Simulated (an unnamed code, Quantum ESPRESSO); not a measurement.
**Sr2SeO (invented, started as alpha-NaFeO2): band edges in two programs**

How far can the band-edge numbers of Sr2SeO (invented, started as alpha-NaFeO2) be trusted? Compute them twice, with different programs.

Calculated with Quantum ESPRESSO 7.5 and the unnamed code; DFT PBEsol, scalar-relativistic, plane waves, GBRV ultrasoft pseudopotentials, in the first sound run; inputs show where later runs differ.

## 1. The structure

The structure is trigonal, space group R-3m (No. 166). Conventional cell: a = 3.965 Å, b = 3.965 Å, c = 19.930 Å, α = 90.00°, β = 90.00°, γ = 120.00°. O has 6 Sr at 2.68 Å nearest. Se has 6 Sr at 2.99 Å nearest. Nearest to Sr lie 3 O at 2.68 Å and 3 Se at 2.99 Å. Farther neighbours and most contacts between anions are not listed.

As a file:

```cif
data_structure
_symmetry_space_group_name_H-M 'P 1'
_symmetry_Int_Tables_number 1
_cell_length_a 7.0267
_cell_length_b 7.0267
_cell_length_c 7.0267
_cell_angle_alpha 32.774
_cell_angle_beta 32.774
_cell_angle_gamma 32.774
_cell_volume 90.44
loop_
_atom_site_label
_atom_site_type_symbol
_atom_site_fract_x
_atom_site_fract_y
_atom_site_fract_z
_atom_site_occupancy
O1 O 0.00000 0.00000 0.00000 1
Se2 Se 0.50000 0.50000 0.50000 1
Sr3 Sr 0.26346 0.26346 0.26346 1
Sr4 Sr 0.73654 0.73654 0.73654 1
```

## 2. Ground state, Quantum ESPRESSO

The self-consistent density of the unstrained cell, on which its band runs build.

File scf.in:

```
 &control
    calculation='scf',
    prefix='x',
    outdir='./tmp',
    pseudo_dir='./pseudo',
    tprnfor=.true.,
    tstress=.true.,
 /
 &system
    ibrav=0,
    nat=4,
    ntyp=3,
    ecutwfc=45.0,
    ecutrho=270.0,
    occupations='fixed',
    nbnd=18,
 /
 &electrons
    conv_thr=1.0d-12,
    mixing_beta=0.7,
    electron_maxstep=100,
 /
ATOMIC_SPECIES
 O      15.9990  O.upf
 Se     78.9710  Se.upf
 Sr     87.6200  Sr.upf
CELL_PARAMETERS angstrom
     1.982431184    1.144557177    6.643391645
    -1.982431184    1.144557177    6.643391645
     0.000000000   -2.289114355    6.643391645
ATOMIC_POSITIONS crystal
 O      0.000000000   0.000000000   0.000000000
 Se     0.500000000   0.500000000   0.500000000
 Sr     0.263458745   0.263458745   0.263458745
 Sr     0.736541255   0.736541255   0.736541255
K_POINTS automatic
 9 9 9 0 0 0
```

Command:

```console
> OMP_NUM_THREADS=1 mpirun -n 4 pw.x -nk 4 -in scf.in > scf.out
```

What it wrote:

```text
Program PWSCF v.7.5

     This program is part of the open-source Quantum ESPRESSO suite
     for quantum simulation of materials; please cite
         "P. Giannozzi et al., J. Phys.:Condens. Matter 21 395502 (2009);
         "P. Giannozzi et al., J. Phys.:Condens. Matter 29 465901 (2017);
         "P. Giannozzi et al., J. Chem. Phys. 152 154105 (2020);
     in publications or presentations arising from this work. More details at

     Message from routine setup:
     using ibrav=0 with symmetry is DISCOURAGED, use correct ibrav instead

     G-vector sticks info
     --------------------
     sticks:   dense  smooth     PW     G-vecs:    dense   smooth      PW
     Sum        2057    1357    431                45689    24773    4447

     Using Slab Decomposition

     bravais-lattice index     =            0
     lattice parameter (alat)  =      13.2786  a.u.
     unit-cell volume          =     610.3421 (a.u.)^3
     number of atoms/cell      =            4
     number of atomic types    =            3
     number of electrons       =        32.00
     number of Kohn-Sham states=           18
     kinetic-energy cutoff     =      45.0000  Ry
     charge density cutoff     =     270.0000  Ry
     scf convergence threshold =      1.0E-12
     mixing beta               =       0.7000
     number of iterations used =            8  plain     mixing
     Exchange-correlation= SLA  PW   PSX  PSC
                           (   1   4  10   8   0   0   0)

     celldm(1)=  13.278563  celldm(2)=   0.000000  celldm(3)=   0.000000
     celldm(4)=   0.000000  celldm(5)=   0.000000  celldm(6)=   0.000000

     crystal axes: (cart. coord. in units of alat)
               a(1) = (   0.282128   0.162887   0.945448 )
               a(2) = (  -0.282128   0.162887   0.945448 )
               a(3) = (   0.000000  -0.325773   0.945448 )

     reciprocal axes: (cart. coord. in units 2 pi/alat)
               b(1) = (  1.772246  1.023207  0.352567 )
               b(2) = ( -1.772246  1.023207  0.352567 )
               b(3) = (  0.000000 -2.046414  0.352567 )

     PseudoPot. # 1 for O  read from file:
     ./pseudo/O.upf
     Pseudo is Ultrasoft + core correction, Zval =  6.0
     Using radial grid of  737 points,  5 beta functions with:
                l(1) =   0
                l(2) =   0
                l(3) =   1
                l(4) =   1
                l(5) =   2
     Q(r) pseudized with  8 coefficients,  rinner =    0.900   0.900   0.900
                                                       0.900   0.900

     PseudoPot. # 2 for Se read from file:
     ./pseudo/Se.upf
     Pseudo is Ultrasoft + core correction, Zval =  6.0
     Using radial grid of  877 points,  6 beta functions with:
                l(1) =   0
                l(2) =   0
                l(3) =   1
                l(4) =   1
                l(5) =   2
                l(6) =   2
     Q(r) pseudized with  8 coefficients,  rinner =    1.300   1.300   1.300
                                                       1.300   1.300

     PseudoPot. # 3 for Sr read from file:
     ./pseudo/Sr.upf
     Pseudo is Ultrasoft + core correction, Zval = 10.0
     Using radial grid of  883 points,  6 beta functions with:
                l(1) =   0
                l(2) =   0
                l(3) =   1
                l(4) =   1
                l(5) =   2
                l(6) =   2
     Q(r) pseudized with  6 coefficients,  rinner =    1.400   1.400   1.400
                                                       1.400   1.400

     atomic species   valence    mass     pseudopotential
     O                 6.00    15.99900     O ( 1.00)
     Se                6.00    78.97100     Se( 1.00)
     Sr               10.00    87.62000     Sr( 1.00)

     12 Sym. Ops., with inversion, found

   Cartesian axes

     site n.     atom                  positions (alat units)
         1        O      tau(   1) = (   0.0000000   0.0000000   0.0000000  )
         2        Se     tau(   2) = (   0.0000000  -0.0000000   1.4181720  )
         3        Sr     tau(   3) = (   0.0000000  -0.0000000   0.7472596  )
         4        Sr     tau(   4) = (   0.0000000  -0.0000000   2.0890843  )

     number of k points=    85
                       cart. coord. in units 2pi/alat
        k(    1) = (   0.0000000   0.0000000   0.0000000), wk =   0.0027435
        k(    2) = (   0.0000000  -0.2273793   0.0391741), wk =   0.0164609
        k(    3) = (   0.0000000  -0.4547586   0.0783481), wk =   0.0164609
        k(    4) = (   0.0000000  -0.6821380   0.1175222), wk =   0.0164609
        k(    5) = (   0.0000000  -0.9095173   0.1566962), wk =   0.0164609
        k(    6) = (  -0.1969163  -0.1136897   0.0783481), wk =   0.0164609
        k(    7) = (  -0.1969163  -0.3410690   0.1175222), wk =   0.0329218
        k(    8) = (  -0.1969163  -0.5684483   0.1566962), wk =   0.0329218
        k(    9) = (  -0.1969163  -0.7958276   0.1958703), wk =   0.0329218
        k(   10) = (  -0.1969163   1.0232069  -0.1175222), wk =   0.0329218
        k(   11) = (  -0.1969163   0.7958276  -0.0783481), wk =   0.0329218
        k(   12) = (  -0.1969163   0.5684483  -0.0391741), wk =   0.0329218
        k(   13) = (  -0.1969163   0.3410690   0.0000000), wk =   0.0164609
        k(   14) = (  -0.3938325  -0.2273793   0.1566962), wk =   0.0164609
        k(   15) = (  -0.3938325  -0.4547586   0.1958703), wk =   0.0329218
        k(   16) = (  -0.3938325  -0.6821380   0.2350444), wk =   0.0329218
[...]
k(   78) = (   0.0000000   1.5916552   0.0783481), wk =   0.0164609
        k(   79) = (   0.0000000   1.3642759   0.1175222), wk =   0.0164609
        k(   80) = (  -0.1969163  -0.1136897   0.4309147), wk =   0.0164609
        k(   81) = (  -0.1969163   1.7053449   0.1175222), wk =   0.0329218
        k(   82) = (  -0.1969163   1.4779656   0.1566962), wk =   0.0329218
        k(   83) = (   1.3784139   0.7958276  -0.1958703), wk =   0.0164609
        k(   84) = (   0.0000000   0.0000000   0.4700887), wk =   0.0054870
        k(   85) = (   0.0000000   1.8190346   0.1566962), wk =   0.0164609

     Dense  grid:    45689 G-vectors     FFT dimensions: (  72,  72,  72)

     Smooth grid:    24773 G-vectors     FFT dimensions: (  60,  60,  60)

     Check: negative core charge=   -0.000001

     Initial potential from superposition of free atoms

     starting charge      31.9384, renormalised to      32.0000

     negative rho (up, down):  1.270E-01 0.000E+00
     Starting wfcs are   34 randomized atomic wfcs

     per-process dynamical memory:    84.1 Mb

     Self-consistent Calculation

[...]
k =-0.5907 1.2506-0.0392 (  3118 PWs)   bands (ev):

[...]
k =-0.5907 1.0232 0.0000 (  3124 PWs)   bands (ev):

[...]
k =-0.7877-0.4548 0.3134 (  3113 PWs)   bands (ev):

[...]
k =-0.7877 1.3643 0.0000 (  3124 PWs)   bands (ev):

[...]
k = 0.0000 0.0000 0.1175 (  3045 PWs)   bands (ev):

[...]
k = 0.0000-0.2274 0.1567 (  3087 PWs)   bands (ev):

[...]
k = 0.0000-0.4548 0.1959 (  3090 PWs)   bands (ev):

[...]
k = 0.0000-0.6821 0.2350 (  3107 PWs)   bands (ev):

[...]
k = 0.0000 1.1369-0.0783 (  3118 PWs)   bands (ev):

[...]
k = 0.0000 0.9095-0.0392 (  3112 PWs)   bands (ev):

[...]
k = 0.0000 0.6821 0.0000 (  3103 PWs)   bands (ev):

[...]
k = 0.0000 0.4548 0.0392 (  3100 PWs)   bands (ev):

[...]
k =-0.1969-0.1137 0.1959 (  3089 PWs)   bands (ev):

[...]
k =-0.1969-0.3411 0.2350 (  3105 PWs)   bands (ev):

[...]
k =-0.1969-0.5684 0.2742 (  3114 PWs)   bands (ev):

[...]
k =-0.1969 1.2506-0.0392 (  3111 PWs)   bands (ev):

[...]
k =-0.1969 1.0232 0.0000 (  3118 PWs)   bands (ev):

[...]
k =-0.1969 0.7958 0.0392 (  3119 PWs)   bands (ev):

[...]
k =-0.1969 0.5684 0.0783 (  3107 PWs)   bands (ev):

[...]
k =-0.3938-0.2274 0.2742 (  3116 PWs)   bands (ev):

[...]
k =-0.3938-0.4548 0.3134 (  3114 PWs)   bands (ev):

[...]
k =-0.3938 1.3643 0.0000 (  3115 PWs)   bands (ev):

[...]
k =-0.3938 1.1369 0.0392 (  3121 PWs)   bands (ev):

[...]
k =-0.3938 0.9095 0.0783 (  3120 PWs)   bands (ev):

[...]
k =-0.3938 0.6821 0.1175 (  3124 PWs)   bands (ev):

[...]
k =-0.5907-0.3411 0.3526 (  3118 PWs)   bands (ev):

[...]
k =-0.5907 1.4780 0.0392 (  3127 PWs)   bands (ev):

[...]
k =-0.5907 1.2506 0.0783 (  3118 PWs)   bands (ev):

[...]
k =-0.5907 1.0232 0.1175 (  3121 PWs)   bands (ev):

[...]
k =-0.5907 0.7958 0.1567 (  3122 PWs)   bands (ev):

[...]
k = 0.9846 0.5684-0.2742 (  3115 PWs)   bands (ev):

[...]
k = 0.9846 0.3411-0.2350 (  3121 PWs)   bands (ev):

[...]
k = 0.9846 0.1137-0.1959 (  3119 PWs)   bands (ev):

[...]
k = 0.7877 0.4548-0.1959 (  3125 PWs)   bands (ev):

[...]
k = 0.7877 0.2274-0.1567 (  3112 PWs)   bands (ev):

[...]
k = 0.5907 0.3411-0.1175 (  3109 PWs)   bands (ev):

[...]
k = 0.0000 0.0000 0.2350 (  3060 PWs)   bands (ev):

[...]
k = 0.0000-0.2274 0.2742 (  3075 PWs)   bands (ev):

[...]
k = 0.0000-0.4548 0.3134 (  3098 PWs)   bands (ev):

[...]
k = 0.0000 1.3643 0.0000 (  3107 PWs)   bands (ev):

[...]
k = 0.0000 1.1369 0.0392 (  3104 PWs)   bands (ev):

[...]
k = 0.0000 0.9095 0.0783 (  3115 PWs)   bands (ev):

[...]
k =-0.1969-0.1137 0.3134 (  3091 PWs)   bands (ev):

[...]
k =-0.1969-0.3411 0.3526 (  3103 PWs)   bands (ev):

[...]
k =-0.1969 1.4780 0.0392 (  3113 PWs)   bands (ev):

[...]
k =-0.1969 1.2506 0.0783 (  3111 PWs)   bands (ev):

[...]
k =-0.1969 1.0232 0.1175 (  3118 PWs)   bands (ev):

[...]
k =-0.3938-0.2274 0.3917 (  3116 PWs)   bands (ev):

[...]
k =-0.3938 1.5917 0.0783 (  3110 PWs)   bands (ev):

[...]
k =-0.3938 1.3643 0.1175 (  3107 PWs)   bands (ev):

[...]
k =-0.3938 1.1369 0.1567 (  3116 PWs)   bands (ev):

[...]
k = 1.1815 0.6821-0.2350 (  3117 PWs)   bands (ev):

[...]
k = 1.1815 0.4548-0.1959 (  3113 PWs)   bands (ev):

[...]
k = 0.9846 0.5684-0.1567 (  3108 PWs)   bands (ev):

[...]
k = 0.0000 0.0000 0.3526 (  3069 PWs)   bands (ev):

[...]
k = 0.0000-0.2274 0.3917 (  3083 PWs)   bands (ev):

[...]
k = 0.0000 1.5917 0.0783 (  3097 PWs)   bands (ev):

[...]
10.2771  11.3862

          k = 0.0000 1.3643 0.1175 (  3116 PWs)   bands (ev):

[...]
9.8010  11.8017

          k =-0.1969-0.1137 0.4309 (  3092 PWs)   bands (ev):

[...]
10.7652  11.7113

          k =-0.1969 1.7053 0.1175 (  3105 PWs)   bands (ev):

[...]
10.6157  11.4935

          k =-0.1969 1.4780 0.1567 (  3113 PWs)   bands (ev):

   -26.1535 -26.1115  -9.3640  -8.5404  -8.3070  -8.1715  -8.1142  -8.0928
    -7.2715  -3.4123   4.8825   5.3594   5.6338   6.1919   6.4161   6.9586
    10.2666  11.5123

          k = 1.3784 0.7958-0.1959 (  3096 PWs)   bands (ev):

   -26.1653 -26.1141  -9.3365  -8.4854  -8.2112  -8.1924  -8.1163  -8.0570
    -7.2956  -3.4702   4.8667   5.3837   5.6201   6.2798   6.4796   7.2656
    10.3103  11.6829

          k = 0.0000 0.0000 0.4701 (  3095 PWs)   bands (ev):

   -26.1854 -26.1203  -9.3132  -8.3260  -8.1232  -8.1232  -8.0494  -8.0494
    -7.4053  -3.5758   5.0960   5.4739   5.5998   5.5998   7.4380   7.4380
    10.8626  11.7988

          k = 0.0000 1.8190 0.1567 (  3088 PWs)   bands (ev):

   -26.1797 -26.1186  -9.3127  -8.3707  -8.1499  -8.1442  -8.0952  -8.0502
    -7.3534  -3.5448   4.9919   5.3557   5.6061   5.9525   7.1025   7.3906
    10.7739  11.6337

     highest occupied, lowest unoccupied level (ev):     7.6591    9.4738

!    total energy              =    -216.17571897 Ry
     estimated scf accuracy    <          3.5E-13 Ry

     The total energy is the sum of the following terms:
     one-electron contribution =     -36.98438810 Ry
     hartree contribution      =      32.76132969 Ry
     xc contribution           =     -73.16340834 Ry
     ewald contribution        =    -138.78925223 Ry

     convergence has been achieved in  16 iterations

     negative rho (up, down):  1.318E-01 0.000E+00

     Forces acting on atoms (cartesian axes, Ry/au):

     atom    1 type  1   force =     0.00000000   -0.00000000   -0.00000000
     atom    2 type  2   force =    -0.00000000   -0.00000000   -0.00000000
     atom    3 type  3   force =    -0.00000000   -0.00000000   -0.00000143
     atom    4 type  3   force =     0.00000000    0.00000000    0.00000143

     Total force =     0.000002     Total SCF correction =     0.000001
     SCF correction compared to forces is large: reduce conv_thr to get better values

     Computing stress (Cartesian axis) and pressure

     negative rho (up, down):  1.318E-01 0.000E+00
          total   stress  (Ry/bohr**3)                   (kbar)     P=        0.06
   0.00000051  -0.00000000  -0.00000000            0.07       -0.00       -0.00
  -0.00000000   0.00000051   0.00000000           -0.00        0.07        0.00
   0.00000000   0.00000000   0.00000028            0.00        0.00        0.04

     Writing all to output data dir ./tmp/x.save/ :
     XML data file, charge density, pseudopotentials, collected wavefunctions

   JOB DONE.
```

Wall time 77 s (4 MPI ranks of Arm Neoverse V2, shared host); peak memory 0.15 GiB; 5.1 min of CPU time.

This step gave:

```
free energy                  : -2941.2205 eV
energy per atom              : -735.3051 eV
volume per atom              : 22.61 Å³
pressure                     : 0.006000 GPa
gap on the ground-state mesh : 1.815 eV
```

At this level the gap is 1.81 eV on the k-mesh of the self-consistent run, which can miss the band edges.

(Continued in part 2 of 4.)

[Launcher and loader lines and one remark on files are left out of these logs.]

[Logs are printed without paths, hosts, clocks, repeated set-up lines and the standing remarks that a program may print on its own settings, such as how far it seeks lower states.]

[Hosts, paths, dates, database ids (printed as entryN), source tags and the programs' standing remarks are cut or masked in the printed files.]
